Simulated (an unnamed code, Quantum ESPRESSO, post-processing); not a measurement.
Records of electronic-structure calculations.

```cif
data_ir
_symmetry_space_group_name_H-M 'P 1'
_symmetry_Int_Tables_number 1
_cell_length_a 2.7365
_cell_length_b 2.7365
_cell_length_c 35.0250
_cell_angle_alpha 90.000
_cell_angle_beta 90.000
_cell_angle_gamma 90.000
_cell_volume 262.28
loop_
_atom_site_label
_atom_site_type_symbol
_atom_site_fract_x
_atom_site_fract_y
_atom_site_fract_z
_atom_site_occupancy
Ir1 Ir 0.00000 0.00000 0.00000 1
Ir2 Ir 0.50000 0.50000 0.05525 1
Ir3 Ir 0.00000 0.00000 0.11049 1
Ir4 Ir 0.50000 0.50000 0.16574 1
Ir5 Ir 0.00000 0.00000 0.22099 1
Ir6 Ir 0.50000 0.50000 0.27623 1
Ir7 Ir 0.00000 0.00000 0.33148 1
Ir8 Ir 0.50000 0.50000 0.38672 1
Ir9 Ir 0.00000 0.00000 0.55803 1
Ir10 Ir 0.50000 0.50000 0.61328 1
Ir11 Ir 0.00000 0.00000 0.66852 1
Ir12 Ir 0.50000 0.50000 0.72377 1
Ir13 Ir 0.00000 0.00000 0.77901 1
Ir14 Ir 0.50000 0.50000 0.83426 1
Ir15 Ir 0.00000 0.00000 0.88951 1
Ir16 Ir 0.50000 0.50000 0.94475 1
_calc_subject 'vacuum gap of 6.0 Å between two Ir(100) faces: ballistic transmission'
_calc_method 'plane-wave DFT, LDA, GBRV ultrasoft pseudopotentials (and 3 further levels or steps)'
_calc_program 'Quantum ESPRESSO 7.5, the unnamed code and post-processing'
_calc_settings_of_one_run 'cutoff 40 Ry, smearing, Marzari-Vanderbilt smearing, smearing width 0.01 Ry, SCF threshold 1.00e-7 Ry, gbrv-lda-1.5 potentials, 9×9×1 k-mesh, mpi ranks 4, pools 4, omp threads 1'
_calc_notes 'The program’s warnings: large negative density. Points with over 2.5 times the mean carry 59 % of T, so the mean leans on few points, and the mesh was not tested. The geometry is as built, not relaxed, and the leads are short. Semilocal functionals lack the image potential in a vacuum gap. Spin-orbit coupling is left out; depending on the atoms that carry the levels of interest, it can split and shift them by tenths of an eV to an eV or more.'
_calc_conductance_from_t_at_the_fermi_level_a_cell '0.0129 G₀'
_calc_conductance_per_area '13.4 S/μm²'
_calc_lead_channels_per_spin '1.92'
_calc_the_same_conductance_by_dft '0.0131 G₀'
```

Wall times in the study that this comes from, which may hold more runs than are used here (LDA, Ir, 16 atoms), on shared hosts:

| program | run | k-mesh | cutoff | hardware | wall time |
| --- | --- | --- | --- | --- | --- |
| unnamed code | SCF and transmission | 9×9×1 | 420 eV | 4 threads of Arm Neoverse V1 | 28 s |

Each time is that of one step. Some steps read the files of earlier runs, which need not all be listed here.

[Logs are printed without paths, hosts, clocks, repeated set-up lines and the standing remarks that a program may print on its own settings, such as how far it seeks lower states.]

[Hosts, paths, dates, database ids (printed as entryN), source tags and the programs' standing remarks are cut or masked in the printed files.]

[Maps of the electrostatic potential energy from the unnamed code leave out the sawtooth potential of an applied field or a dipole correction, so their vacuum need not be flat; planar profiles and work functions include it.]
